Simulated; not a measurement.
# A bimetallic surface: Pt on Al(100), under the top layer, both faces, part 3 of 3

Wanted: the photoemission signature of Pt on Al(100), under the top layer, both faces. Spin–orbit coupling is left out of the bands throughout.

DFT, PBEsol, plane-wave PAW, default files, scalar-relativistic.

So far, work function, upper face (eV): step 2 (the clean face) 4.33; step 3 (relaxation) 4.80; step 4 (layer-resolved bands, DOS and potential) 4.78.

### Step 5. Core levels by total-energy differences

XPS shifts tell sites apart. Each chosen atom gets a core hole in a self-consistent pass of its own.

input.yaml reads:

```yaml
crystal:
  lattice:
    - [5.713422792, 0.0, 0.0]
    - [0.0, 5.713422792, 0.0]
    - [0.0, 0.0, 22.08]
  atoms:
    - { symbol: Al, position: [0.0, 0.0, 0.6585953394] }
    - { symbol: Al, position: [0.5, 0.0, 0.6585953394] }
    - { symbol: Al_h, position: [0.0, 0.5, 0.6585953394] }
    - { symbol: Al_h, position: [0.5, 0.5, 0.6585953394] }
    - { symbol: Pt_h, position: [0.25, 0.25, 0.5764134223] }
    - { symbol: Pt, position: [0.75, 0.25, 0.5764134223] }
    - { symbol: Pt, position: [0.25, 0.75, 0.5764134223] }
    - { symbol: Pt, position: [0.75, 0.75, 0.5764134223] }
    - { symbol: Al_h, position: [0.0, 0.0, 0.5] }
    - { symbol: Al, position: [0.5, 0.0, 0.5] }
    - { symbol: Al, position: [0.0, 0.5, 0.5] }
    - { symbol: Al, position: [0.5, 0.5, 0.5] }
    - { symbol: Pt, position: [0.25, 0.25, 0.4235865777] }
    - { symbol: Pt, position: [0.75, 0.25, 0.4235865777] }
    - { symbol: Pt, position: [0.25, 0.75, 0.4235865777] }
    - { symbol: Pt, position: [0.75, 0.75, 0.4235865777] }
    - { symbol: Al, position: [0.0, 0.0, 0.3414046606] }
    - { symbol: Al, position: [0.5, 0.0, 0.3414046606] }
    - { symbol: Al, position: [0.0, 0.5, 0.3414046606] }
    - { symbol: Al, position: [0.5, 0.5, 0.3414046606] }
kpoints:
  mp_grid: { grid: [8, 8, 1] }
scf:
  occupations: { method: fermi_dirac, width: 0.05 }
  n_extra_bands: 16
hamiltonian:
  xc: pbesol
  pseudopotentials: { kind: paw }
output:
  forces: true
  write_potential: true
  volumetric_format: []
  core_levels:
    shells: { Al_h: "2p", Pt_h: "4f" }
    counted_from: fermi_level
    add_spin: always
```

Run with:

```
> dft run input.yaml --threads 4 --pin off --max-ram 14336MiB --backend cpu --events-out ev --progress --plain --runs-dir out
```

Run time: 16 min. Hardware: 4 threads of Arm Neoverse V2, shared host; peak memory 4.2 GiB; 64 min of CPU time.

This step gave:

| Item | Value |
| --- | --- |
| symmetry operations | 1 |

Levels are total-energy differences with one electron taken from the core. The electron goes to the Fermi level, so the difference is a binding energy from E_F. The hole's nearest image is 5.7 Å away.

```
atom   region  shell  level (eV)  shift (eV)   j lines (eV)  doubts
 Al3  layer 1     2p       72.83       -0.71  73.11 / 72.69       -
 Al4  layer 1     2p       72.83       -0.71  73.11 / 72.69       -
 Pt5  layer 2     4f       73.02           -  74.91 / 71.60       -
 Al9  layer 3     2p       73.54       +0.00  73.82 / 73.40       -
```

Levels of p, d and f shells are means over their two j lines, weighted by degeneracy; the splitting comes from the atom's own solve. Shifts count from the last listed atom of each element.

The Al 2p lines of the listed atoms alone (other atoms of the cell aren't counted), as Gaussians 0.8 eV wide, no depth weighting. The intensity by Al 2p level; read off at these points:

Al 2p level (eV), intensity (%) and a bar:
```
    71.20          0 
    71.40          0 
    71.60          0 
    71.80          2 #
    72.00          9 ###
    72.20         26 ########
    72.40         53 ################
    72.60         82 #########################
    72.80         98 #############################
    72.90        100 ##############################
    73.00         99 ##############################
    73.20         90 ###########################
    73.40         76 #######################
    73.60         58 ##################
    73.80         40 ############
    74.00         24 #######
    74.20         12 ####
    74.40          5 #
    74.60          1 
    74.80          0 
    75.00          0 
    75.20          0
```

### Step 6. Another try

In this try the input is made faulty on purpose, to show what that does.

This step: DFT, PBEsol, plane-wave PAW, default files, scalar-relativistic; changed: total_charge = 10, scf.max_iter = 60.

input.yaml, as its differences from that of step 5:

```diff
@@ -8,5 +8,5 @@
     - { symbol: Al, position: [0.5, 0.0, 0.6585953394] }
-    - { symbol: Al_h, position: [0.0, 0.5, 0.6585953394] }
-    - { symbol: Al_h, position: [0.5, 0.5, 0.6585953394] }
-    - { symbol: Pt_h, position: [0.25, 0.25, 0.5764134223] }
+    - { symbol: Al, position: [0.0, 0.5, 0.6585953394] }
+    - { symbol: Al, position: [0.5, 0.5, 0.6585953394] }
+    - { symbol: Pt, position: [0.25, 0.25, 0.5764134223] }
     - { symbol: Pt, position: [0.75, 0.25, 0.5764134223] }
@@ -14,3 +14,3 @@
     - { symbol: Pt, position: [0.75, 0.75, 0.5764134223] }
-    - { symbol: Al_h, position: [0.0, 0.0, 0.5] }
+    - { symbol: Al, position: [0.0, 0.0, 0.5] }
     - { symbol: Al, position: [0.5, 0.0, 0.5] }
@@ -30,3 +30,4 @@
   occupations: { method: fermi_dirac, width: 0.05 }
-  n_extra_bands: 16
+  n_extra_bands: 19
+  max_iter: 60
 hamiltonian:
@@ -38,5 +39,12 @@
   volumetric_format: []
-  core_levels:
-    shells: { Al_h: "2p", Pt_h: "4f" }
-    counted_from: fermi_level
-    add_spin: always
+  dos:
+    projected:
+      site_lists:
+        layer_1: [3, 2, 1, 0]
+        layer_2: [4, 5, 6, 7]
+        layer_3: [8, 9, 10, 11]
+        other_layers: [12, 13, 14, 15, 16, 17, 18, 19]
+    de: 0.05
+    e_range: [-30, 12]
+    method: { smearing: { sigma: 0.15, scheme: gaussian } }
+total_charge: 10
```

Run time: 81 s. Hardware: 4 threads; peak memory 2.1 GiB.

Residual by cycle:

cycle, log10 residual and a bar from the least value:
```
        1        3.2 ##############################
        3        2.7 #############################
        4        2.4 ############################
        6        1.9 ##########################
        7        1.6 #########################
        9        0.6 ######################
       10        0.1 #####################
       12       -1.2 ##################
       13       -1.6 ################
       15       -4.1 #########
       16       -4.5 ########
       18       -7.3
```

The run finished. A setting was moved off its sound value on purpose, so it serves as a test and not as the result.

The fault put into the input: a charge that the system can't hold (total_charge = 10).

The two runs compared:

```
                                                                             quantity    this run   sound run  difference
                                                                     free energy (eV)  -105313.61  -105373.10        59.5
                                                         energy at zero smearing (eV)  -105313.58  -105373.04        59.5
                                                                smearing term TS (eV)    0.058185     0.13194     -0.0738
                                                                    Fermi energy (eV)     -17.261      3.5537       -20.8
                                                               gap by band count (eV)    -0.71510     -1.2953       0.580
share of occupied states in no projected shell (of the occupied states in the window)      0.0142      0.0129     0.00130
                                              DOS at the Fermi level (states/eV/cell)      7.3656      15.454       -8.09
                                                       work function, upper face (eV)      57.291      4.7763        52.5
                                                       work function, lower face (eV)      57.291      4.7763        52.5
```

One result that differs is the work function, upper face, 57.3 eV against 4.78 eV.

### Step 7. Summary of results

```
work function                                                   : 4.78 eV
change from the clean face                                      : +0.45 eV
states held at the top                                          : 1.98 eV at M (47 % on each face); 2.96 eV at M (47 % on each face)
Al core shifts among the listed atoms, from the last listed one : -0.71 to +0.00 eV
```

In words: The Fermi level of Pt on Al(100), under the top layer, both faces lies 4.78 eV below the vacuum, a change of +0.45 eV from the clean face. 2 levels of weight over 0.3 between −3.0 and 3.0 eV at the labelled points keep to the outer layers (over 36 % in the top region, under 6 % in the middle), as surface states do (in so thin a slab a quantum-well level with a node in the middle can look the same); of these the nearest to the zero is at 1.98 eV (M), an empty state that only inverse or two-photon photoemission would see. Core shifts: Al -0.71 to +0.00 eV. Among the sites run, the most bound Al 2p level is that of Al9 (layer 3), bonded to 8 Pt and 4 Al; the least bound, 0.71 eV shallower, that of Al4 (layer 1), tied with Al3, bonded to 4 Al and 4 Pt. At 21.2 eV the valence spectrum has its highest listed peaks within 10.8 eV at 3.4 eV (Pt 5d), 4.3 eV (Pt 5d) and 5.4 eV (Pt 5d). At 1486.7 eV the valence spectrum has its highest listed peaks within 13 eV at 3.4 eV (Pt 5d), 4.3 eV (Pt 5d) and 5.4 eV (Pt 5d). The shell named is the one with most of the intensity, cross sections included, not always the one with most states there. Spin–orbit coupling is left out, which matters for the heavy atoms here. The slab's own atoms span 7.0 Å, so bulk bands appear as a few quantum-well levels, and states of the two faces can mix.

[Logs are printed without paths, hosts, clocks, repeated set-up lines and the standing remarks that a program may print on its own settings, such as how far it seeks lower states.]

[Hosts, paths, dates, database ids (printed as entryN), source tags and the programs' standing remarks are cut or masked in the printed files.]

[Maps of the electrostatic potential energy from the program leave out the sawtooth potential of an applied field or a dipole correction, so their vacuum need not be flat; work functions include it.]
